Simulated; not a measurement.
# 1T-MgF2 bilayer, AB: dipole of the cell against applied field, fitted and tested on a withheld row

System: 1T-MgF2 bilayer, AB, 4 F and 2 Mg in the cell. Cell as run: a = 3.108, b = 3.108, c = 24.202 Å, angles 90.0, 90.0, 120.0°, 6 atoms. From the study “1T-MgF2 bilayer (AB) in a perpendicular field”.

Method: plane-wave DFT, PBE-D4, built-in PAW; response to a field along the normal, atoms held. Semilocal functionals give gaps that are too small, and excitons are not included.

Computed values, one withheld:

```
applied field (V/Å)  dipole of the cell (e·Å)
               -0.2                   -0.0376
               -0.1                   -0.0188
                  0                    0.0000
                0.1                    0.0188
                0.2                         ?
               0.35                    0.0657
```

What dipole of the cell should the row at applied field = 0.2 V/Å hold? Fit a suitable law to the other rows.

**Law.** In a weak field the induced dipole is proportional to the field, so the points should lie on a straight line whose intercept is the permanent dipole. In symbols, p = c0 + c1 F, with dipole of the cell in e·Å.

**Fit.** Least squares on 5 rows: the means are 0.03 for F and 0.00562 for the value; the sums about the means are Sxx = 0.178 and Sxy = 0.033432. So c1 = Sxy/Sxx = 0.18782 and c0 = 0.00562 − c1 × 0.03 = -1.4607e-5.

```
applied field (V/Å)  computed       fit  computed − fit
               -0.2   -0.0376  -0.03758        -0.00002
               -0.1   -0.0188  -0.01880         0.00000
                  0    0.0000  -0.00001         0.00001
                0.1    0.0188   0.01877         0.00003
               0.35    0.0657   0.06572        -0.00002
```

The slope, 0.188 e Å²/V, is the response of the cell; times 14.40 eV Å it is a polarisability volume α of 2.7 Å³. Over the cell's area of 8.368 Å², 4πα/A = 4.06 Å, which in a slab model is d (1 − 1/ε).

**Prediction.** At applied field = 0.2 V/Å the law predicts 0.03755 e·Å. The computed value is 0.0376 e·Å, within one unit of its last digit of the prediction. The row lies between fitted rows, so this is an interpolation. The miss is of the size of the rounding of the printed values.

Wall times in the study that this comes from, which may hold more runs than are used here (PBE-D4, MgF2, 6 atoms, k-mesh 18×18×1, cutoff 420 eV), all on 2 threads of Arm Neoverse N1, shared host:

| run | runs | wall time |
| --- | --- | --- |
| SCF, bands and DOS | 2 | 1.8 to 1.9 min each |
| SCF and bands | 4 | 63 to 71 s each |

[Logs are printed without paths, hosts, clocks, repeated set-up lines and the standing remarks that a program may print on its own settings, such as how far it seeks lower states.]

[Hosts, paths, dates, database ids (printed as entryN), source tags and the programs' standing remarks are cut or masked in the printed files.]

[Maps of the electrostatic potential energy from the program leave out the sawtooth potential of an applied field or a dipole correction, so their vacuum need not be flat; planar profiles and work functions include it.]
